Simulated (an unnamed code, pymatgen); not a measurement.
**Powder indexing, worked**

A single-phase powder gives the lines below with neutrons of λ = 1.494 Å. It contains Mo, K and Cl.

Simulated with pymatgen: kinematic powder neutron diffraction, constant wavelength, bound coherent scattering lengths of natural elements, Lorentz factor 1/(sin² θ cos θ), nuclear scattering alone; no thermal factor. Listed are lines of intensity 2 or more between 5° and 60°.

2θ in degrees (relative intensity): 11.375 (46), 22.865 (39), 24.735 (46), 27.301 (16), 29.661 (20), 32.558 (94), 33.934 (100), 34.593 (3.2), 41.314 (60), 41.873 (25), 42.991 (4.4), 44.617 (12), 46.709 (43), 48.237 (5.0), 49.240 (37), 50.727 (24), 52.166 (5.1), 52.618 (9.0), 53.562 (32), 54.949 (8.0), 56.312 (13), 56.327 (15), 58.977 (54), 59.409 (16)

Q: What are the crystal system, the lattice parameters and the possible space groups?

A cell with tetragonal axes accounts for every line: 1/d² = (h² + k²)/a² + l²/c². Least squares over the listed lines gives 1/a² = 0.017602 and 1/c² = 0.082207 Å⁻².

```
2θ (°)  1/d² obs  hkl  1/d² calc
11.375   0.01760  100    0.01760
22.865   0.07041  200    0.07041
24.735   0.08221  001    0.08221
27.301   0.09981  101    0.09981
29.661   0.11741  111    0.11741
32.558   0.14082  220    0.14081
33.934   0.15261  201    0.15261
34.593   0.15842  300    0.15842
41.314   0.22302  221    0.22302
41.873   0.22883  320    0.22882
42.991   0.24062  301    0.24062
44.617   0.25822  311    0.25822
46.709   0.28162  400    0.28163
48.237   0.29923  410    0.29923
```

(The table shows the first 14 lines; the rest index alike.) Cell: a = 7.5374 Å, c = 3.4877 Å; volume 198.1 Å³.

In the true structure no condition holds for general hkl: the lattice is primitive. The space group sets no further condition on zones or rows. Absences alone leave P4, P-4, P4/m, P422, P4mm, P-42m, P-4m2 and P4/mmm; intensities must choose among them.

The lines alone don't give the cell's content. In the model, 1 formula unit of K2MoCl4 fills the cell, 28.3 Å³ a site, density 2.65 g/cm³.

Structure used (K2MoCl4, P4/mmm (no. 123)):

```
site  atom       x       y    z
  1a    Mo       0       0    0
  2e     K     1/2       0  1/2
  4j    Cl  0.2266  0.7734    0
```

A made-up structure: cell and coordinates come from a PBE relaxation of a made-up starting structure.

Measured cost of the runs behind these results (K2MoCl4), all on 4 threads of Intel Xeon Platinum 8581C at 2.10GHz (Emerald Rapids), shared host:

| program | run | level | atoms | k-mesh | cutoff | wall time |
| --- | --- | --- | --- | --- | --- | --- |
| pymatgen | neutron powder pattern | – | – | – | – | 1.5 s |
| unnamed code | cell relaxation | PBE | 7 | 4×4×6 | 420 eV | 13 s |

[Logs are printed without paths, hosts, clocks, repeated set-up lines and the standing remarks that a program may print on its own settings, such as how far it seeks lower states.]

[A formula made up here can match a known compound.]
